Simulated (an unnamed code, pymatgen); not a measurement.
# Powder pattern of ZrTi₂Cu

Space group P4/nmm (no. 129, origin choice 1), a = 4.1872 Å, c = 7.6234 Å.

```csv
site,atom,x,y,z
2c,Zr,0,1/2,0.7686
2a,Cu,1/2,1/2,0
2b,Ti,0,0,1/2
2c,Ti,1/2,0,0.7609
```

The structure is made up (other elements in a known structure type) and was relaxed with DFT (PBEsol) in that symmetry; it need not be stable.

Predict the lines for neutrons of λ = 1.622 Å, 0° to 70° (lines of intensity 2 or more), with no thermal factor.

| 2θ (°) | d (Å) | I | hkl |
| --- | --- | --- | --- |
| 12.214 | 7.6234 | 100.0 | 001 |
| 25.533 | 3.6701 | 76.0 | 101 |
| 34.176 | 2.7600 | 44.0 | 111 |
| 37.223 | 2.5411 | 7.4 | 003 |
| 40.588 | 2.3383 | 17.7 | 112 |
| 43.841 | 2.1724 | 25.6 | 103 |
| 45.582 | 2.0936 | 7.5 | 200 |
| 47.370 | 2.0189 | 30.5 | 201 |
| 49.742 | 1.9283 | 33.9 | 113 |
| 50.368 | 1.9059 | 2.7 | 004 |
| 52.970 | 1.8185 | 40.7 | 211 |
| 55.749 | 1.7346 | 2.9 | 104 |
| 60.252 | 1.6158 | 13.2 | 203 |
| 64.270 | 1.5247 | 6.6 | 005 |
| 65.092 | 1.5075 | 27.2 | 213 |
| 66.435 | 1.4804 | 4.2 | 220 |
| 67.843 | 1.4533 | 17.4 | 221 |
| 68.954 | 1.4327 | 10.5 | 105 |

The strongest lines are 001 at 12.21°, 101 at 25.53° and 111 at 34.18°. These are simulated lines (pymatgen; kinematic powder neutron diffraction, constant wavelength, bound coherent scattering lengths of natural elements, Lorentz factor 1/(sin² θ cos θ), nuclear scattering alone).

Intensity goes as |F|² × multiplicity × Lorentz factor, with F = Σ b exp(−B s²) × Σ exp 2πi(hx + ky + lz) over the elements, s = sin θ/λ (b in fm):

| hkl | s (Å⁻¹) | Zr: b·T × phase sum | Cu: b·T × phase sum | Ti: b·T × phase sum | abs F | m | L | I |
| --- | --- | --- | --- | --- | --- | --- | --- | --- |
| 001 | 0.066 | 7.16 × (0.23) | 7.72 × (2.00) | -3.44 × (-1.86) | 23.5 | 2 | 88.9 | 100.0 |
| 004 | 0.262 | 7.16 × (1.79) | 7.72 × (2.00) | -3.44 × (3.93) | 14.7 | 2 | 6.1 | 2.7 |
| 005 | 0.328 | 7.16 × (1.10) | 7.72 × (2.00) | -3.44 × (-1.33) | 27.9 | 2 | 4.2 | 6.6 |

For 001, |F| is 54 % of what all atoms in phase would give; for 004 it is 34 %.

Run times and hardware (ZrTi2Cu), all on 4 threads of Arm Neoverse V1, shared host:

| program | run | level | atoms | k-mesh | cutoff | wall time |
| --- | --- | --- | --- | --- | --- | --- |
| pymatgen | neutron powder pattern | – | – | – | – | 1.5 s |
| unnamed code | cell relaxation | PBEsol, spin-polarised | 8 | 7×7×3 | 420 eV | 2 min |

[Logs are printed without paths, hosts, clocks, repeated set-up lines and the standing remarks that a program may print on its own settings, such as how far it seeks lower states.]

[A formula made up here can match a known compound.]
